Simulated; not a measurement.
# Generalised stacking fault on (111) (shuffle set) of a GaAs-GaSb solid solution (48 atoms): cheaper and dearer calculations compared, part 2 of 3

One fixed geometry of generalised stacking fault on (111) (shuffle set) of a GaAs-GaSb solid solution (48 atoms) is solved on a ladder of settings. A setting counts as converged where the r.m.s. difference of forces stays under 1 % of the r.m.s. force.

Kohn-Sham DFT, PBE, PAW (set soft_2), plane waves.

The cell: 24 Ga, 10 Sb and 14 As. The host structure and its lattice constant were typed by rule, without a check against the phase diagram. The levels lack spin–orbit coupling.

So far. Step 3 (Support functions high): Forces differ from the reference by 0.093 meV/Å r.m.s., 0.018 % of their size, well within a tolerance of 1 %; the energy by -1.4 meV/atom. It took 4.3 min and 18 cycles; the reference's time can't be set against it, since the two runs asked for unlike analyses. Step 4 (Cutoff 300 eV): Forces differ from the reference by 3.8 meV/Å r.m.s., 0.74 % of their size, within a tolerance of 1 %; the energy by +103 meV/atom and the pressure by +0.071 GPa.

## (5) Functional RPBE

This functional strengthens the gradient correction of exchange, which tends to weaken binding against PBE.

This step: Kohn-Sham DFT, RPBE, PAW (set soft_2), plane waves.

Contents of input.yaml:

```yaml
crystal:
  lattice:
    - [8.2665, 0.0, 0.0]
    - [0.0, 7.159, 0.0]
    - [3.4444, 0.0, 20.24871]
  atoms:
    [... the 48 atom lines of step 2 ...]
kpoints:
  mp_grid: { grid: [2, 2, 1] }
hamiltonian:
  xc: rpbe
scf:
  occupations: { method: fermi_dirac, width: 0.05 }
output:
  forces: true
  stress: true
  populations: intrinsic
  dos:
    method: { smearing: { sigma: 0.1 } }
    de: 0.1
    projected: { site_lists: { As: [As], Ga: [Ga], Sb: [Sb] } }
  eigenvalues: true
```

The run is started by

```
dft run input.yaml --threads 8 --pin off --max-ram 15872MiB --backend cpu --events-out ev --progress --plain --runs-dir out
```

Numbers of over 12 decimals in the logs are rounded to 6 here.

Output:

```text
[...]
Crystal: 48 atoms, lattice volume = 1198.316 Å³
Basis set: ecut = 420 eV, 23385 PW (Γ), exchange–correlation on 120×96×288 points (8 copies of the dense FFT grid, shifted against one another)
Bands: 404, of which v1, the nominal top of the filled ones, is band 336 counted from 1 (335 counted from 0)
Symmetry: 1 space group operations
[...]
k-points: 4
[...]
SCF iter   1: F=—  HF=-223934.301863 eV  |F-HF|=—  |Δ(HF+E_count)|=         —  Δρ=3.28e-3  dr2=7.45e-2  ethr=1.77e-3  ⟨swp⟩=6.0  Hψ=5897  notcnv=0  defer=2
[...]
SCF iter   7: F=—  HF=-223934.253661 eV  |F-HF|=—  |Δ(HF+E_count)|=   5.13e-6  Δρ=5.94e-6  dr2=1.04e-6  ethr=4.38e-10  ⟨swp⟩=2.0  Hψ=2650  notcnv=0  defer=216
SCF iter   8: F=-223934.253661 eV  HF=-223934.253661 eV  |F-HF|=4.07e-10  |Δ(HF+E_count)|=   3.88e-7  Δρ=1.83e-6  dr2=9.96e-8  ethr=1.49e-11  ⟨swp⟩=9.2  Hψ=9498  notcnv=0
SCF 1 converged in 8 iterations: F = -223934.253661 eV  dr2 = 9.96e-8
[...]
SCF converged after 8 iterations
Free energy (F): -223934.253661 eV
[...]
Internal energy: -223934.230086 eV  (E = F + TS)
E sigma→0 (E₀):  -223934.241874 eV
Entropy (-TS):   -0.023575 eV (-0.491 meV/atom)
Fermi energy:    8.369509 eV
[...]
Σ components = -223934.253661   (vs F -223934.253661, Δ=0.00e0)
--- Forces (eV/Å), atoms counted from 1 ---
  atom   1  Ga     0.34769722     0.52635305     0.92533930
  atom   2  Sb     0.35373216     0.10645370    -0.86065089
  atom   3  Ga    -1.14331292     0.79222162     0.96083113
  atom   4  As     0.14780087     0.05166893    -0.14555759
[...]
atom  48  Sb    -0.16357239     0.23486853    -0.09244178
  max |Σ_I F_I| component: 4.11e-5 eV/Å
--- Stress (GPa, compression-positive) ---
        5.837508      -0.018012       0.872637
       -0.018012       5.229265      -0.061186
        0.872637      -0.061186       4.762736
  P = ⅓ Tr σ = 5.2765 GPa (52.765 kbar)
--- Band table (eV) ---
[...]
--- intrinsic populations: 48 sites ---
  site symbol       q [e]
     0     Ga     13.1503
     1     Sb     14.6445
     2     Ga     13.1558
[...]
47     Sb     14.6283
  spilling = 0.000000 (of n_electrons = 672.000000)
```

The job ended after 39 s (8 threads of Arm Neoverse V2, shared host; peak memory 8 GiB; 5 min of CPU time).

Forces differ from the reference by 11 meV/Å r.m.s., 2.2 % of their size; the pressure by +1.7 GPa.

## (6) Dispersion D4

Semilocal functionals miss long-range dispersion, so a term for it is added. Such a term doesn't depend on the density, so the levels stay.

This step: Kohn-Sham DFT, PBE+D4, PAW (set soft_2), plane waves.

input.yaml, the sections that differ from step 5:

```yaml
hamiltonian:
  xc: pbe
  dispersion: d4
output:
  forces: true
  stress: true
  populations: true
  dos:
    method: { smearing: { sigma: 0.08 } }
    de: 0.1
    projected: { site_lists: { As: [As], Ga: [Ga], Sb: [Sb] } }
  eigenvalues: true
# crystal, kpoints, scf: as in step 5
```

Output:

```text
[...]
Crystal: 48 atoms, lattice volume = 1198.316 Å³
Basis set: ecut = 420 eV, 23385 PW (Γ), exchange–correlation on 120×96×288 points (8 copies of the dense FFT grid, shifted against one another)
Bands: 404, of which v1, the nominal top of the filled ones, is band 336 counted from 1 (335 counted from 0)
Symmetry: 1 space group operations
[...]
k-points: 4
[...]
SCF iter   1: F=—  HF=-223651.545060 eV  |F-HF|=—  |Δ(HF+E_count)|=         —  Δρ=1.69e-3  dr2=5.69e-2  ethr=1.77e-3  ⟨swp⟩=6.0  Hψ=5874  notcnv=0  defer=2
[...]
SCF iter   7: F=—  HF=-223651.501469 eV  |F-HF|=—  |Δ(HF+E_count)|=   7.28e-8  Δρ=2.47e-6  dr2=1.16e-7  ethr=2.16e-10  ⟨swp⟩=2.0  Hψ=2748  notcnv=0  defer=166
SCF iter   8: F=-223651.501469 eV  HF=-223651.501469 eV  |F-HF|=6.96e-9  |Δ(HF+E_count)|=   4.69e-8  Δρ=8.53e-7  dr2=2.07e-8  ethr=1.49e-11  ⟨swp⟩=10.2  Hψ=8092  notcnv=0
SCF 1 converged in 8 iterations: F = -223651.501469 eV  dr2 = 2.07e-8
[...]
SCF converged after 8 iterations
Free energy (F): -223651.501469 eV
[...]
Internal energy: -223651.467026 eV  (E = F + TS)
E sigma→0 (E₀):  -223651.484247 eV
Entropy (-TS):   -0.034443 eV (-0.718 meV/atom)
Fermi energy:    8.206594 eV
[...]
Σ components = -223651.501469   (vs F -223651.501469, Δ=0.00e0)
--- Forces (eV/Å), atoms counted from 1 ---
  atom   1  Ga     0.33938989     0.51126539     0.90062159
  atom   2  Sb     0.34939002     0.11465866    -0.84512202
  atom   3  Ga    -1.11051129     0.77071001     0.94025855
  atom   4  As     0.14337376     0.05747630    -0.13481396
[...]
atom  48  Sb    -0.18061926     0.23560908    -0.08615891
  max |Σ_I F_I| component: 2.51e-5 eV/Å
--- Stress (GPa, compression-positive) ---
        1.353607      -0.022403       0.863309
       -0.022403       0.705704      -0.049940
        0.863309      -0.049940       0.243949
  P = ⅓ Tr σ = 0.7678 GPa (7.678 kbar)
--- Band table (eV) ---
[...]
--- Löwdin populations: 48 sites ---
  site symbol       q [e]
     0     Ga     13.1325
     1     Sb     14.6162
     2     Ga     13.1362
[...]
47     Sb     14.6029
  spilling = 0.001512 (of n_electrons = 672.000000)
```

It took 38 s on 8 threads; peak memory 8 GiB.

Forces differ from the reference by 2.3 meV/Å r.m.s., 0.45 % of their size; the pressure by -2.8 GPa.

## (7) Norm-conserving potentials (1143 eV)

Another set of potentials is tried, to see how much of the result hangs on them. Both sets freeze the same number of core electrons. Besides, the cutoff goes from 420 to 1143 eV.

This step: Kohn-Sham DFT, PBE, norm-conserving pseudopotentials, plane waves.

input.yaml, the sections that differ from step 6:

```yaml
hamiltonian:
  xc: pbe
  pseudopotentials: { kind: nc }
output:
  forces: true
  stress: true
  populations: intrinsic
  dos:
    method: { smearing: { sigma: 0.1 } }
    de: 0.1
    projected: { site_lists: { As: [As], Ga: [Ga], Sb: [Sb] } }
  eigenvalues: true
# crystal, kpoints, scf: as in step 6
```

Output:

```text
[...]
Crystal: 48 atoms, lattice volume = 1198.316 Å³
Basis set: ecut = 1142.878222 eV, 105205 PW (Γ), exchange–correlation on 192×160×480 points (8 copies of the dense FFT grid, shifted against one another)
Bands: 404, of which v1, the nominal top of the filled ones, is band 336 counted from 1 (335 counted from 0)
Symmetry: 1 space group operations
[...]
k-points: 4
[...]
SCF iter   1: F=—  HF=-116164.689396 eV  |F-HF|=—  |Δ(HF+E_count)|=         —  Δρ=3.18e-2  dr2=1.68e1  ethr=3.10e-3  ⟨swp⟩=11.8  Hψ=9465  notcnv=0  defer=128
[...]
SCF iter  15: F=—  HF=-116161.958206 eV  |F-HF|=—  |Δ(HF+E_count)|=   2.31e-8  Δρ=9.97e-7  dr2=2.30e-7  ethr=9.40e-11  ⟨swp⟩=2.5  Hψ=1862  notcnv=0  defer=212
SCF iter  16: F=-116161.958206 eV  HF=-116161.958206 eV  |F-HF|=6.62e-8  |Δ(HF+E_count)|=   4.71e-9  Δρ=7.41e-7  dr2=7.77e-8  ethr=1.49e-11  ⟨swp⟩=25.0  Hψ=14151  notcnv=0
SCF 1 converged in 16 iterations: F = -116161.958206 eV  dr2 = 7.77e-8
SCF converged after 16 iterations
Free energy (F): -116161.958206 eV
[...]
Internal energy: -116161.923699 eV  (E = F + TS)
E sigma→0 (E₀):  -116161.940953 eV
Entropy (-TS):   -0.034507 eV (-0.719 meV/atom)
Fermi energy:    8.784833 eV
[...]
Σ components = -116161.958206   (vs F -116161.958206, Δ=0.00e0)
--- Forces (eV/Å), atoms counted from 1 ---
  atom   1  Ga     0.34265708     0.51162511     0.90875009
  atom   2  Sb     0.34488008     0.11387965    -0.84406641
  atom   3  Ga    -1.11528354     0.77227436     0.94964458
  atom   4  As     0.14126989     0.05713911    -0.13408155
[...]
atom  48  Sb    -0.17550565     0.23601629    -0.08387031
  max |Σ_I F_I| component: 9.58e-5 eV/Å
--- Stress (GPa, compression-positive) ---
        4.216153      -0.012171       0.853116
       -0.012171       3.566676      -0.048254
        0.853116      -0.048254       3.093160
  P = ⅓ Tr σ = 3.6253 GPa (36.253 kbar)
--- Band table (eV) ---
[...]
--- intrinsic populations: 48 sites ---
  site symbol       q [e]
     0     Ga     13.0598
     1     Sb     14.8326
     2     Ga     13.0609
[...]
47     Sb     14.8215
  spilling = 0.000000 (of n_electrons = 672.000000)
```

Wall time 3 min (8 threads); peak memory 10 GiB; 23 min of CPU time.

The program notes that it cut back its work space to fit the memory limit.

Forces differ from the reference by 2.0 meV/Å r.m.s., 0.39 % of their size; the pressure by +0.075 GPa. It took 3 min and 16 cycles; the reference's time can't be set against it, since the two runs asked for unlike analyses.

## (8) Cutoff 350 eV

A lower cutoff means fewer plane waves; the question is what that does to the forces. It goes from 420 to 350 eV.

This step: Kohn-Sham DFT, PBE, PAW (set soft_2), plane waves.

input.yaml, the sections that differ from step 7:

```yaml
hamiltonian:
  xc: pbe
output:
  forces: true
  stress: true
  populations: intrinsic
  dos:
    method: { smearing: { sigma: 0.08 } }
    de: 0.1
    projected: { site_lists: { As: [As], Ga: [Ga], Sb: [Sb] } }
  eigenvalues: true
basis:
  ecutwfc: "350 eV"
# crystal, kpoints, scf: as in step 7
```

Output:

```text
[...]
Crystal: 48 atoms, lattice volume = 1198.316 Å³
Basis set: ecut = 350 eV, 17845 PW (Γ), exchange–correlation on 108×90×256 points (8 copies of the dense FFT grid, shifted against one another)
Bands: 404, of which v1, the nominal top of the filled ones, is band 336 counted from 1 (335 counted from 0)
Symmetry: 1 space group operations
[...]
k-points: 4
[...]
SCF iter   1: F=—  HF=-223630.998246 eV  |F-HF|=—  |Δ(HF+E_count)|=         —  Δρ=1.77e-3  dr2=5.80e-2  ethr=1.77e-3  ⟨swp⟩=6.0  Hψ=5881  notcnv=0  defer=2
[...]
SCF iter   7: F=—  HF=-223630.955620 eV  |F-HF|=—  |Δ(HF+E_count)|=   1.25e-6  Δρ=3.01e-6  dr2=1.63e-7  ethr=1.82e-10  ⟨swp⟩=2.0  Hψ=2460  notcnv=0  defer=174
SCF iter   8: F=-223630.955620 eV  HF=-223630.955620 eV  |F-HF|=4.25e-9  |Δ(HF+E_count)|=   1.62e-7  Δρ=8.57e-7  dr2=1.77e-8  ethr=1.49e-11  ⟨swp⟩=10.2  Hψ=7667  notcnv=0
SCF 1 converged in 8 iterations: F = -223630.955620 eV  dr2 = 1.77e-8
[...]
SCF converged after 8 iterations
Free energy (F): -223630.955620 eV
[...]
Internal energy: -223630.920973 eV  (E = F + TS)
E sigma→0 (E₀):  -223630.938296 eV
Entropy (-TS):   -0.034648 eV (-0.722 meV/atom)
Fermi energy:    8.207376 eV
[...]
Σ components = -223630.955620   (vs F -223630.955620, Δ=0.00e0)
--- Forces (eV/Å), atoms counted from 1 ---
  atom   1  Ga     0.34234881     0.50956362     0.90465322
  atom   2  Sb     0.34663749     0.11563954    -0.84270292
  atom   3  Ga    -1.11386505     0.76978423     0.94595457
  atom   4  As     0.14175709     0.05789051    -0.13435017
[...]
atom  48  Sb    -0.17486473     0.23484937    -0.08096137
  max |Σ_I F_I| component: 3.01e-5 eV/Å
--- Stress (GPa, compression-positive) ---
        4.197616      -0.015819       0.855080
       -0.015819       3.549623      -0.048119
        0.855080      -0.048119       3.080793
  P = ⅓ Tr σ = 3.6093 GPa (36.093 kbar)
--- Band table (eV) ---
[...]
--- intrinsic populations: 48 sites ---
  site symbol       q [e]
     0     Ga     13.1636
     1     Sb     14.6321
     2     Ga     13.1678
[...]
47     Sb     14.6167
  spilling = 0.000000 (of n_electrons = 672.000000)
```

It took 29 s on 8 threads; peak memory 6.2 GiB; 3.7 min of CPU time.

Forces differ from the reference by 0.78 meV/Å r.m.s., 0.15 % of their size, well within a tolerance of 1 %; the energy by +5.6 meV/atom and the pressure by +0.059 GPa.

## (9) What each setting buys

Differences are against the plane-wave reference (Kohn-Sham DFT, PBE, PAW (set soft_2), plane waves), whose r.m.s. force component is 0.516 eV/Å. Energies are set beside the reference only for runs with its functional, potentials and electron count. The program adds a Pulay correction for the finite basis to its stress, so pressure follows the cutoff otherwise than in a code without one. Times are for 8 threads of Arm Neoverse V2, shared host. The reference's time includes the DOS and grids, which some other runs skip.

```csv
run,"Δ force, r.m.s. (meV/Å)",share of r.m.s. force (%),Δ energy (meV/atom),Δ pressure (GPa),cycles,time,host memory (GiB)
reference,-,-,-,-,8,39 s,8.0
support functions high,0.093,0.018,-1.45,-0.0011,18,4.3 min,5.2
cutoff 300 eV,3.83,0.741,103,0.0714,8,23 s,5.2
functional RPBE,11.2,2.17,-,1.73,8,39 s,8.0
dispersion D4,2.30,0.445,-,-2.78,8,38 s,8.0
norm-conserving potentials (1143 eV),2.04,0.394,-,0.0751,16,3 min,10
cutoff 350 eV,0.775,0.150,5.56,0.0592,8,29 s,6.2
```

## (10) What the reference run shows

The comparisons rest on this run, so its electronic structure is set out here.

Length of the force by element:

```csv
element,coordination,atoms,mean length of the force (eV/Å),spread,least,most
As,all,14,0.254,0.143,0.0563,0.592
Ga,all,24,1.15,0.393,0.0571,1.65
Sb,all,10,0.357,0.218,0.159,0.918
```

Löwdin charges by element (they lack the spilled electrons, 0.021 e an atom on average):

```csv
element,coordination,atoms,mean charge (e),spread,least,most
As,all,14,-0.0278,0.0067,-0.0438,-0.0193
Ga,all,24,-0.104,0.0947,-0.324,0.0548
Sb,all,10,0.390,0.0101,0.368,0.406
```

Charge against the make-up of the first shell:

```csv
Sb neighbours of Ga,atoms,mean charge (e)
0,2,0.054
1,10,-0.038
2,7,-0.138
3,4,-0.232
4,1,-0.324
```

Density of states as counts of states in windows of 1 eV (from the Fermi level), total and the larger projections:

```csv
from (eV),to (eV),total,Ga p,As p,Sb p,Ga s,As s,Ga d
-18,-16,0.0,0.0,0.0,0.0,0.0,0.0,0.0
-16,-15,150.4,0.1,0.2,0.2,0.0,0.4,149.1
-15,-14,89.5,0.0,0.2,0.1,0.0,0.1,89.1
-14,-13,0.0,0.0,0.0,0.0,0.0,0.0,0.0
-13,-12,1.5,0.1,0.0,0.0,0.5,0.6,0.0
-12,-11,13.6,2.4,0.2,0.3,2.9,6.0,0.2
-11,-10,23.4,5.1,0.3,0.3,2.7,10.2,0.5
-10,-9,9.5,2.5,0.1,0.1,0.8,1.0,0.2
-9,-8,0.0,0.0,0.0,0.0,0.0,0.0,0.0
-8,-7,1.1,0.0,0.2,0.3,0.5,0.0,0.0
-7,-6,25.5,1.9,5.4,4.9,11.8,0.7,0.1
-6,-5,11.3,1.2,2.7,1.9,4.1,0.8,0.1
-5,-4,6.4,0.9,1.5,1.2,1.7,0.4,0.0
-4,-3,28.1,9.8,9.1,6.4,1.6,0.5,0.1
-3,-2,32.6,11.2,12.8,7.1,0.8,0.2,0.1
-2,-1,31.2,9.4,13.1,7.7,0.5,0.1,0.2
-1,0,7.6,1.7,3.4,2.2,0.1,0.0,0.1
0,1,4.0,1.0,0.5,0.4,1.2,0.5,0.0
1,2,24.1,7.5,3.9,2.9,5.3,1.6,0.0
2,3,25.4,7.5,4.9,3.2,5.0,1.3,0.0
3,4,27.0,14.5,3.8,2.3,1.6,0.7,0.0
4,5,35.1,16.2,5.6,3.8,2.0,0.5,0.0
```

The stored curve holds about 432 of the 672 electrons; the rest, give or take the few that broadening carries across the Fermi level, lie in deeper levels below its range.

The levels nearest the highest filled one (over half full), pooled over k-points and spins:

```csv
level less the highest filled one (eV),occupation
-0.527,2
-0.476,2
-0.443,2
-0.244,1.99
-0.152,1.96
0,1.39
0.0763,0.66
0.444,0.001
0.577,0
0.746,0
0.836,0
0.847,0
```

Electrostatic potential energy in the ca plane at fractional y = 0.000, with atoms of Ga and As and Sb within 0.2 Å of it. With pseudopotentials it is smooth inside the atoms' cores, unlike the true potential.

Ten even steps from '0' (-17 eV) to '9' (12 eV), each cell a mean:
```
61000027999999999999998878899998888889998877
73000037999999999999997434689877788899998877
87310268999999999999985100268631257899999888
98766688999999999999984000046300004899999999
99988889999999999999985100036200001699999999
99998888999988899999987411257300001689999999
99998888999988888999988765688620002799999999
89988888999887778899887788899864236899999999
88656899999988888899876788999988778899999999
75333589999999888999877788999999888899998889
73698369999999999999987788999999888889987778
73799448999999999999998778899999988889987667
85377358999999999999987433689988888899987667
98533479999999999999984100268753468999998777
99877889999999999999984000047536636899999888
99998889999999999999985100047459964899999999
99998888999988899999997411268549963799999999
99998888999888888999998866688744534899999999
88888888999887778899988888999975457999999999
76445789999988778899988889999998888999999999
63000379999998888999988899999999888899999999
61000048999999999999998899999999887889998888
```
Columns run along c (16.0 Å, from fractional 0.00 to 0.78 of the cell; values clipped at the 3rd and 97th percentile), rows up along a (8.3 Å). Atoms in or near the plane, at fractional coordinates: As at (0.06, 0.47), Sb at (0.06, 0.97), Ga at (0.44, 0.32), As at (0.56, 0.27), Ga at (0.44, 0.82), Sb at (0.56, 0.76).

[end of part 2 of 3]

[Logs are printed without paths, hosts, clocks, repeated set-up lines and the standing remarks that a program may print on its own settings, such as how far it seeks lower states.]

[Hosts, paths, dates, database ids (printed as entryN), source tags and the programs' standing remarks are cut or masked in the printed files.]
